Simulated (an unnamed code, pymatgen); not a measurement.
# MgCo₂Sb₂, a series: the Sb site 1 moved along a free direction

```cif
data_sample
_cell_length_a 4.27576
_cell_length_b 4.27576
_cell_length_c 10.69199
_cell_angle_alpha 90.0000
_cell_angle_beta 90.0000
_cell_angle_gamma 90.0000
_space_group_name_H-M_alt 'I4/mmm'
_space_group_IT_number 139
loop_
_space_group_symop_operation_xyz
  'x,y,z'
  '-x,-y,-z'
  '-y,x,z'
  'y,-x,-z'
  '-x,-y,z'
  'x,y,-z'
  'y,-x,z'
  '-y,x,-z'
  'x,-y,-z'
  '-x,y,z'
  '-y,-x,-z'
  'y,x,z'
  '-x,y,-z'
  'x,-y,z'
  'y,x,-z'
  '-y,-x,z'
  'x+1/2,y+1/2,z+1/2'
  '-x+1/2,-y+1/2,-z+1/2'
  '-y+1/2,x+1/2,z+1/2'
  'y+1/2,-x+1/2,-z+1/2'
  '-x+1/2,-y+1/2,z+1/2'
  'x+1/2,y+1/2,-z+1/2'
  'y+1/2,-x+1/2,z+1/2'
  '-y+1/2,x+1/2,-z+1/2'
  'x+1/2,-y+1/2,-z+1/2'
  '-x+1/2,y+1/2,z+1/2'
  '-y+1/2,-x+1/2,-z+1/2'
  'y+1/2,x+1/2,z+1/2'
  '-x+1/2,y+1/2,-z+1/2'
  'x+1/2,-y+1/2,z+1/2'
  'y+1/2,x+1/2,-z+1/2'
  '-y+1/2,-x+1/2,z+1/2'
loop_
_atom_site_label
_atom_site_type_symbol
_atom_site_fract_x
_atom_site_fract_y
_atom_site_fract_z
_atom_site_occupancy
  Sb1 Sb 0.000000 0.000000 0.36748 1
  Co1 Co 0.500000 0.000000 0.250000 1
  Mg1 Mg 0.000000 0.000000 0.000000 1
```

The structure is made up (other elements in a known structure type) and was relaxed with DFT (PBE) in that symmetry; it need not be stable.

The pattern is calculated, not measured: kinematic powder X-ray diffraction, neutral independent atoms without anomalous dispersion, Lorentz-polarisation factor of an unpolarised beam without monochromator (pymatgen; isotropic B of 1.24 Å² (Sb), 1.08 Å² (Co) and 1.48 Å² (Mg)).

Radiation: X-rays of λ = 0.2066 Å; lines of intensity 0.1 or more. Sites are counted in the order of the table. The series: the Sb site 1 moved along a free direction, symmetry kept. The site goes to (0.0000, 0.0000, 0.3706); (0.0000, 0.0000, 0.3801) at the smallest and largest shift.

Line positions don't change along the series; relative intensities do.

```csv
2θ (°),hkl,shift (Å) = 0,0.0337,0.1348
2.21,002,40.9,33.0,16.0
2.98,101,100.0,100.0,100.0
3.92,110,27.1,25.8,22.4
4.33,103,99.6,87.0,55.2
4.43,004,3.6,3.7,3.1
4.50,112,30.7,33.7,42.8
5.54,200,79.2,75.2,65.4
5.91,114,96.0,92.8,80.4
5.97,202,12.2,9.8,4.7
6.19,105,16.9,20.5,29.7
6.29,211,26.5,26.5,26.5
6.65,006,0.1,0.5,2.5
7.03,213,46.7,40.8,25.9
7.09,204,3.9,3.9,3.4
7.72,116,16.3,11.7,3.0
7.84,220,25.5,24.2,21.0
8.14,222,4.2,3.4,1.6
8.24,107,10.6,8.4,2.6
8.31,215,12.5,15.2,22.1
8.39,301,5.1,5.1,5.1
8.66,206,0.2,0.7,4.0
8.76,310,4.8,4.6,4.0
8.87,008,7.4,7.4,6.4
8.95,303,9.9,8.6,5.5
9.01,224,1.8,1.8,1.6
9.04,312,5.9,6.5,8.4
9.70,118,2.6,2.9,2.5
9.82,314,32.3,31.2,27.1
9.93,217,10.5,8.3,2.6
9.99,305,3.0,3.7,5.4
```

Among lines that reach an intensity of 2 and stay in both lists, at shift (Å) = 0.1348 206 rises most in proportion (0.2 to 4.0) and 116 falls most (16.3 to 3.0). Each list is scaled to its own strongest line, so a change of that line moves all others; ratios of lines are what counts.

**Question.** A further sample has I(206) = 1.55 and I(116) = 7.99. What is shift (Å)?

The ratio I(206)/I(116) runs 0.012 at 0, 0.061 at 0.0337, 1.338 at 0.1348. The sample's 0.194 interpolates to 0.071 on a logarithmic scale of the ratio; the value used was 0.0674.

Wall times in the study that this comes from, which may hold more runs than are used here (MgCo2Sb2), all on 4 threads of Arm Neoverse V2, shared host:

| program | run | level | atoms | k-mesh | cutoff | runs | wall time |
| --- | --- | --- | --- | --- | --- | --- | --- |
| pymatgen | X-ray powder pattern | – | – | – | – | 3 | 1.1 s each |
| unnamed code | cell relaxation | PBE, spin-polarised | 5 | 9×9×9 | 420 eV | 1 | 81 s |

[Logs are printed without paths, hosts, clocks, repeated set-up lines and the standing remarks that a program may print on its own settings, such as how far it seeks lower states.]

[A formula made up here can match a known compound.]
